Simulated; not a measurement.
# λ, α²F and ρ(T) of CdAg in the L11 ordering

Aim: how strongly do electrons couple to phonons in CdAg in the L11 ordering, and what resistivity does that give?

Program: an electronic-structure code. Level of theory: DFT PBEsol, scalar-relativistic, plane waves, PAW, in the first sound run; inputs show where later runs differ. Results are calculated unless marked as measured.

The structure was built from a prototype and need not be the compound's stable phase.

### Step 1. Starting point

The structure is trigonal, space group R-3m (No. 166). The conventional cell has a = 3.014 Å, b = 3.014 Å, c = 14.765 Å, α = 90.00°, β = 90.00°, γ = 120.00°. Nearest to Ag lie 6 Ag at 3.01 Å and 6 Cd at 3.01 Å. Cd has 6 Cd at 3.01 Å and 6 Ag at 3.01 Å nearest. Farther neighbours are not listed.

As a file:

```cif
data_structure
_symmetry_space_group_name_H-M 'P 1'
_symmetry_Int_Tables_number 1
_cell_length_a 5.2202
_cell_length_b 5.2202
_cell_length_c 5.2202
_cell_angle_alpha 33.557
_cell_angle_beta 33.557
_cell_angle_gamma 33.557
_cell_volume 38.72
loop_
_atom_site_label
_atom_site_type_symbol
_atom_site_fract_x
_atom_site_fract_y
_atom_site_fract_z
_atom_site_occupancy
Ag1 Ag 0.00000 0.00000 0.00000 1
Cd2 Cd 0.50000 0.50000 0.50000 1
```

### Step 2. Quick single point

One cheap point first: pressure, gap and cost.

Input file input.yaml:

```yaml
crystal:
  lattice:
    - [4.26227, 2.13114, 2.13114]
    - [2.13114, 4.26227, 2.13114]
    - [2.13114, 2.13114, 4.26227]
  atoms:
    - { symbol: Ag, position: [0.0, 0.0, 0.0] }
    - { symbol: Cd, position: [0.5, 0.5, 0.5] }
kpoints:
  mp_grid: { grid: [9, 9, 9] }
hamiltonian:
  xc: pbesol
scf:
  occupations: { method: gaussian, width: 0.1 }
output:
  forces: true
  stress: true
  eigenvalues: true
```

Launch:

```
$ dft run input.yaml --threads 4 --pin off --max-ram 8192MiB --backend cpu --events-out ev --progress --plain --runs-dir out
```

Numbers of over 12 decimals in the logs are rounded to 6 here.

Log:

```text
[the first part of the log is left out]
E sigma→0 (E₀):  -15706.398016 eV
Entropy (-TS):   -0.001626 eV (-0.813 meV/atom)
Fermi energy:    15.610567 eV
--- Per-component energies (eV) ---
  E_band       = -640.738836
  E_kinetic    = 1030.885988
  E_local      = -5131.240188  (includes V_loc(G=0)·N_el)
  E_nonlocal   = 117.951847
  E_hartree    = 2372.890789
  E_xc         = -359.048788
  E_vxc        = -455.282592  (∫ρ·V_xc dr)
  E_paw        = -7847.140396  (= ΣΔE_a)
  E_vpaw       = -948.829803  (= ΣTr[D̂ρ^β])
  E_aug_tail   = 0.000301  (compensation charges beyond the density's cutoff)
  E_ewald      = -5891.361456
  E_core_change = 0.664699  (= ΣΔE_core)
  E_smearing   = -0.001626  (= −TS)
  E_closure    = 0.000000  (closes the sum)
  Σ components = -15706.398829   (vs F -15706.398829, Δ=0.00e0)
--- Forces (eV/Å), atoms counted from 1 ---
  atom   1  Ag    -0.00000000    -0.00000000    -0.00000000
  atom   2  Cd     0.00000000     0.00000000    -0.00000000
  max |Σ_I F_I| component: 1.85e-28 eV/Å
--- Stress (GPa, compression-positive) ---
       -4.932167      -0.957473      -0.957473
       -0.957473      -4.932167      -0.957473
       -0.957473      -0.957473      -4.932167
  P = ⅓ Tr σ = -4.9322 GPa (-49.322 kbar)
--- Band table (eV; the first three rows and the last of 85) ---
  k-point 0: bands = ["-87.1597", "-76.4148", "-48.2271", "-48.2271", "-48.2168", "-39.9522", "-39.8561", "-39.8561", "6.1147", "6.6009", "6.6009", "7.1503", "7.1850", "7.1850", "10.0495", "11.0299", "11.0299", "11.7714", "11.7714", "14.0305", "16.5876", "29.1343", "30.1131", "30.2217"]
  k-point 1: bands = ["-87.1593", "-76.4141", "-48.2324", "-48.2285", "-48.2162", "-39.9512", "-39.8649", "-39.8583", "6.2300", "6.5608", "6.7057", "7.0791", "7.1708", "7.4298", "10.1876", "10.9516", "11.1667", "11.4436", "11.7326", "14.5881", "16.8422", "27.3476", "29.3399", "29.3936"]
  k-point 2: bands = ["-87.1583", "-76.4123", "-48.2458", "-48.2320", "-48.2148", "-39.9487", "-39.8871", "-39.8641", "6.2665", "6.6510", "6.8324", "6.9805", "7.1362", "8.3116", "10.3528", "10.8994", "11.0439", "11.5312", "11.6336", "15.5683", "17.8497", "23.4447", "26.8708", "27.8369"]
  k-point 84: bands = ["-87.1593", "-76.4141", "-48.2324", "-48.2285", "-48.2161", "-39.9515", "-39.8649", "-39.8584", "6.2520", "6.5743", "6.7189", "7.0609", "7.2000", "8.7502", "9.6214", "10.8541", "10.9284", "11.1265", "11.6787", "11.7337", "23.9096", "24.6377", "27.2903", "29.1651"]
```

It took 1.3 s on 4 threads of Arm Neoverse V2, shared host; peak memory 0.36 GiB; 3.7 s of CPU time.

Numbers from this step:

```yaml
pressure: -4.932 GPa
volume_per_atom: 19.36 Å³
metallic_on_mesh: yes
gap_on_the_k_mesh: 0 eV
```

The start is at -4.9 GPa on this mesh and has no gap.

### Step 3. Relaxation

Lattice constant and positions set the bands and the force constants, so the cell is relaxed first.

input.yaml, as its differences from that of step 2:

```diff
@@ -9,3 +9,3 @@
 kpoints:
-  mp_grid: { grid: [9, 9, 9] }
+  mp_grid: { grid: [12, 12, 12] }
 hamiltonian:
@@ -18 +18,6 @@
   eigenvalues: true
+relax:
+  adjacent_minimum: "off"
+  f_tol: 0.005
+  max_steps: 80
+  cell: { stress_tol: 0.05 }
```

Log:

```text
basis.fft_grid_basis auto: the FFT boxes are laid along the combinations [[1, 0, -1], [0, 1, -1], [0, 0, 1]] of the cell's own vectors, 3.014, 3.014 and 5.220 Å long. The dense box has 24×24×36 points. Along the cell's own vectors, as sized, it would have 36×36×36, 2.25 times as many. Of the 12 symmetry operations that the crystal satisfies within crystal.symmetry.tolerance (time reversal apart; of a slab, those that [...]
[...]
Crystal: 2 atoms, lattice volume = 38.716 Å³
Basis set: ecut = 420 eV, 707 PW (Γ), FFT grids on a1−a3, a2−a3, a3, exchange–correlation on 48×48×72 points (8 copies of the dense FFT grid, shifted against one another)
Bands: 24, of which v1, the nominal top of the filled ones, is band 20 counted from 1 (19 counted from 0)
Symmetry: 12 space group operations
[...]
k-points: 189 of 1728
[...]
SCF iter   1: F=—  HF=-15706.375594 eV  |F-HF|=—  |Δ(HF+E_count)|=         —  Δρ=7.35e-3  dr2=1.84e-2  ethr=1.77e-3  ⟨swp⟩=5.3  Hψ=17159  notcnv=0
[...]
SCF iter   7: F=-15706.370322 eV  HF=-15706.370322 eV  |F-HF|=7.87e-9  |Δ(HF+E_count)|=   7.32e-8  Δρ=5.18e-6  dr2=1.27e-8  ethr=2.56e-10  ⟨swp⟩=5.6  Hψ=17468  notcnv=0
SCF 1 converged in 7 iterations: F = -15706.370322 eV  dr2 = 1.27e-8
[...]
relax step   1: F+E_penalty+E_count = -15706.37032176 eV  Δ(F+E_penalty+E_count) = +0.000e0 eV  max|allowed force component| = 2.104e-28 eV/Å  Δτ_max = 0.0000 Å  P = -4.970 GPa  Ω = 38.716 Å³  (7 SCF iters, dr2 threshold 1.00e-7 eV, accepted)
Crystal: 2 atoms, lattice volume = 35.297 Å³
Basis set: ecut = 420 eV, 675 PW (Γ), FFT grids on a1−a3, a2−a3, a3, exchange–correlation on 48×48×72 points (8 copies of the dense FFT grid, shifted against one another)
[...]
iter 1 solved again at ethr=1.09e-4 eV; its pass at ethr=3.10e-3 eV (dr2=4.25e-2 eV) is discarded
[...]
SCF iter   7: F=-15706.411167 eV  HF=-15706.411167 eV  |F-HF|=2.81e-8  |Δ(HF+E_count)|=   1.64e-7  Δρ=1.12e-5  dr2=4.72e-8  ethr=5.13e-10  ⟨swp⟩=5.1  Hψ=17457  notcnv=0
SCF 2 converged in 7 iterations: F = -15706.411167 eV  dr2 = 4.72e-8
relax step   2: F+E_penalty+E_count = -15706.41116716 eV  Δ(F+E_penalty+E_count) = -4.085e-2 eV  max|allowed force component| = 3.029e-28 eV/Å  Δτ_max = 0.0000 Å  P = +2.974 GPa  Ω = 35.297 Å³  energy of the carried Pulay correction = +9.391e-4 eV  (7 SCF iters, dr2 threshold 2.00e-7 eV, accepted)
Crystal: 2 atoms, lattice volume = 36.487 Å³
Basis set: ecut = 420 eV, 693 PW (Γ), FFT grids on a1−a3, a2−a3, a3, exchange–correlation on 48×48×72 points (8 copies of the dense FFT grid, shifted against one another)
[...]
SCF iter   6: F=-15706.420023 eV  HF=-15706.420023 eV  |F-HF|=1.18e-7  |Δ(HF+E_count)|=   2.10e-7  Δρ=1.78e-5  dr2=1.57e-7  ethr=5.13e-10  ⟨swp⟩=2.8  Hψ=16113  notcnv=0
SCF 3 converged in 6 iterations: F = -15706.420023 eV  dr2 = 1.57e-7
relax step   3: F+E_penalty+E_count = -15706.42002271 eV  Δ(F+E_penalty+E_count) = -8.856e-3 eV  max|allowed force component| = 1.683e-28 eV/Å  Δτ_max = 0.0000 Å  P = -0.367 GPa  Ω = 36.487 Å³  energy of the carried Pulay correction = +6.040e-4 eV  (6 SCF iters, dr2 threshold 2.00e-7 eV, accepted)
[...]
relax step   4: F+E_penalty+E_count = -15706.42035466 eV  Δ(F+E_penalty+E_count) = -3.319e-4 eV  max|allowed force component| = 1.010e-28 eV/Å  Δτ_max = 0.0000 Å  P = -0.022 GPa  Ω = 36.356 Å³  energy of the carried Pulay correction = +6.407e-4 eV  (4 SCF iters, dr2 threshold 2.00e-7 eV, accepted)
[...]
relax step   5: F+E_penalty+E_count = -15706.42036635 eV  Δ(F+E_penalty+E_count) = -1.169e-5 eV  max|allowed force component| = 3.029e-28 eV/Å  Δτ_max = 0.0000 Å  P = +0.002 GPa  Ω = 36.348 Å³  energy of the carried Pulay correction = +6.430e-4 eV  (3 SCF iters, dr2 threshold 2.42e-8 eV, accepted)
Basis set: ecut = 420 eV, 687 PW (Γ), FFT grids on a1−a3, a2−a3, a3, exchange–correlation on 40×40×72 points (8 copies of the dense FFT grid, shifted against one another)
[...]
SCF iter   6: F=-15706.419637 eV  HF=-15706.419637 eV  |F-HF|=5.46e-12  |Δ(HF+E_count)|=  1.64e-11  Δρ=1.90e-7  dr2=1.46e-11  ethr=1.00e-12  ⟨swp⟩=3.4  Hψ=20038  notcnv=0
SCF 6 converged in 6 iterations: F = -15706.419637 eV  dr2 = 1.46e-11
relax step   6: F+E_penalty+E_count = -15706.41963747 eV  Δ(F+E_penalty+E_count) = +7.289e-4 eV  max|allowed force component| = 6.732e-29 eV/Å  Δτ_max = 0.0000 Å  P = +0.009 GPa  Ω = 36.348 Å³  stress off target by 1.32e-2 GPa  SCF on the basis re-selected at this cell (its energy is not comparable with the rows above)  (6 SCF iters)
basis re-selected at this cell: Δ(F+E_penalty+E_count) = +7.289e-4 eV, ΔP = +0.007 GPa vs the last step (what re-selecting the basis moved, of the pressure what is left beyond the Pulay correction that the steps carried, after the strain that the cell walked since its last selection, with what the two solves' SCF thresholds leave and, on support functions, any second-order correction that the steps lacked; it is no measure of the basis error at this ecutwfc). The dense FFT grid was sized anew with the basis: this SCF ran on 20×20×36 points, the steps before it on 24×24×36, so part of this shift can come from that change (see relax.cell in the input reference). [rest of the remark cut]
SCF converged after 6 iterations
Free energy (F): -15706.419637 eV
[...]
Internal energy: -15706.416469 eV  (E = F + TS)
E sigma→0 (E₀):  -15706.418053 eV
Entropy (-TS):   -0.003169 eV (-1.584 meV/atom)
Fermi energy:    16.939482 eV
[...]
--- Stress (GPa, compression-positive) ---
        0.009043      -0.004195      -0.004195
       -0.004195       0.009043      -0.004195
       -0.004195      -0.004195       0.009043
  P = ⅓ Tr σ = 0.0090 GPa (0.090 kbar)
--- Band table (eV; the first three rows and the last of 189) ---
  k-point 0: bands = [... 16 lower, 12.1921, 12.9618, 12.9618, 15.3753, 18.5886, 30.3368, 31.5089, 31.6570]
  k-point 1: bands = [... 16 lower, 12.2729, 12.7345, 12.9355, 15.7529, 18.7159, 29.5765, 30.8167, 31.1484]
  k-point 2: bands = [... 16 lower, 12.3211, 12.5010, 12.8629, 16.5489, 19.1845, 26.8376, 30.0511, 30.0985]
  k-point 188: bands = [... 16 lower, 12.1200, 12.1200, 12.8475, 12.8475, 26.2553, 26.6608, 31.3602, 32.0756]
--- Relaxed structure (5 steps of the walk, 5 accepted, 1 SCFs on fresh bases) ---
  F+E_penalty+E_count = -15706.41963747 eV   max|allowed force component| = 6.732e-29 eV/Å   (the final SCF, on the basis selected at the relaxed cell)
  cell:  # Å, volume = 36.3484 Å³
    - [4.128598, 2.018855, 2.018855]
    - [2.018855, 4.128598, 2.018855]
    - [2.018855, 2.018855, 4.128598]
  atoms:
    - { symbol: Ag, position: [0, 0, 0] }
    - { symbol: Cd, position: [0.500000, 0.500000, 0.500000] }
```

The job ended after 13 s (4 threads; peak memory 0.45 GiB; 48 s of CPU time).

Relaxation path:

| step | energy less that of the first step (eV) | largest force component (eV/Å) | pressure (GPa) | volume (Å³) |
| --- | --- | --- | --- | --- |
| 1 | 0.0000 | 0.0000 | -4.97 | 38.72 |
| 2 | -0.0408 | 0.0000 | 2.97 | 35.30 |
| 3 | -0.0497 | 0.0000 | -0.37 | 36.49 |
| 4 | -0.0500 | 0.0000 | -0.02 | 36.36 |
| 5 | -0.0500 | 0.0000 | 0.00 | 36.35 |
| 6* | -0.0493 | 0.0000 | 0.01 | 36.35 |

Relaxation steps marked * repeat the geometry before them on a plane-wave basis chosen anew for their cell, so energy and pressure can jump there.

The run keeps the 12 symmetry operations that it works with, so distortions that break them were not tested.

| conventional cell, symmetrised | before | after | change |
| --- | --- | --- | --- |
| a (Å) | 3.014 | 2.984 | -1.0 % |
| b (Å) | 3.014 | 2.984 | -1.0 % |
| c (Å) | 14.765 | 14.144 | -4.2 % |
| volume (Å³/atom) | 19.36 | 18.17 | -6.1 % |

Final coordinates:

```xyz
2
Lattice="4.1286 2.0189 2.0189 2.0189 4.1286 2.0189 2.0189 2.0189 4.1286" Properties=species:S:1:pos:R:3 pbc="T T T"
Ag    0.0000    0.0000    0.0000
Cd    4.0832    4.0832    4.0832
```

This step gave:

* pressure: 0.009043 GPa
* volume per atom: 18.17 Å³

The largest force is now zero by symmetry and the largest stress component 0.0090 GPa.

### Step 4. Relaxing tightly for phonons

No force is left; the cell is relaxed once more with another smearing and tight thresholds.

input.yaml, the sections that differ from step 3:

```yaml
crystal:
  lattice:
    - [4.1285984688, 2.018855201, 2.018855201]
    - [2.018855201, 4.1285984688, 2.018855201]
    - [2.018855201, 2.018855201, 4.1285984688]
  atoms:
    - { symbol: Ag, position: [0.0, 0.0, 0.0] }
    - { symbol: Cd, position: [0.5, 0.5, 0.5] }
scf:
  occupations: { method: methfessel_paxton, width: 0.2 }
relax:
  adjacent_minimum: "off"
  f_tol: 0.001
  max_steps: 60
  cell: { stress_tol: 0.01 }
# kpoints, hamiltonian, output: as in step 3
```

Log:

```text
[the first part of the log is left out]
  E_xc         = -360.116846
  E_vxc        = -456.724565  (∫ρ·V_xc dr)
  E_paw        = -7846.640414  (= ΣΔE_a)
  E_vpaw       = -947.939032  (= ΣTr[D̂ρ^β])
  E_aug_tail   = 0.000311  (compensation charges beyond the density's cutoff)
  E_ewald      = -6015.704511
  E_core_change = 0.664699  (= ΣΔE_core)
  E_smearing   = -0.000422  (= −TS)
  E_closure    = -0.000000  (closes the sum)
  Σ components = -15706.418544   (vs F -15706.418544, Δ=0.00e0)
[...]
--- Stress (GPa, compression-positive) ---
        0.004663       0.000618       0.000618
        0.000618       0.004663       0.000618
        0.000618       0.000618       0.004663
  P = ⅓ Tr σ = 0.0047 GPa (0.047 kbar)
--- Band table (eV; the first three rows and the last of 189) ---
[...]
--- Relaxed structure (3 steps of the walk, 3 accepted, 1 SCFs on fresh bases) ---
[...]
cell:  # Å, volume = 36.3501 Å³
    - [4.127700, 2.017418, 2.017418]
    - [2.017418, 4.127700, 2.017418]
    - [2.017418, 2.017418, 4.127700]
  atoms:
    - { symbol: Ag, position: [0, 0, 0] }
    - { symbol: Cd, position: [0.500000, 0.500000, 0.500000] }
```

Wall time 7.6 s (4 threads); peak memory 0.45 GiB; 28 s of CPU time.

Little changed from the start: no atom moved by 0.005 Å and no cell edge by 0.1 %.

Numbers from this step:

```
pressure        : 0.004663 GPa
volume per atom : 18.18 Å³
```

The largest force is now zero by symmetry and the largest stress component 0.0047 GPa, small enough for phonons.

(Continued in part 2 of 5.)

[Logs are printed without paths, hosts, clocks, repeated set-up lines and the standing remarks that a program may print on its own settings, such as how far it seeks lower states.]

[Hosts, paths, dates, database ids (printed as entryN), source tags and the programs' standing remarks are cut or masked in the printed files.]
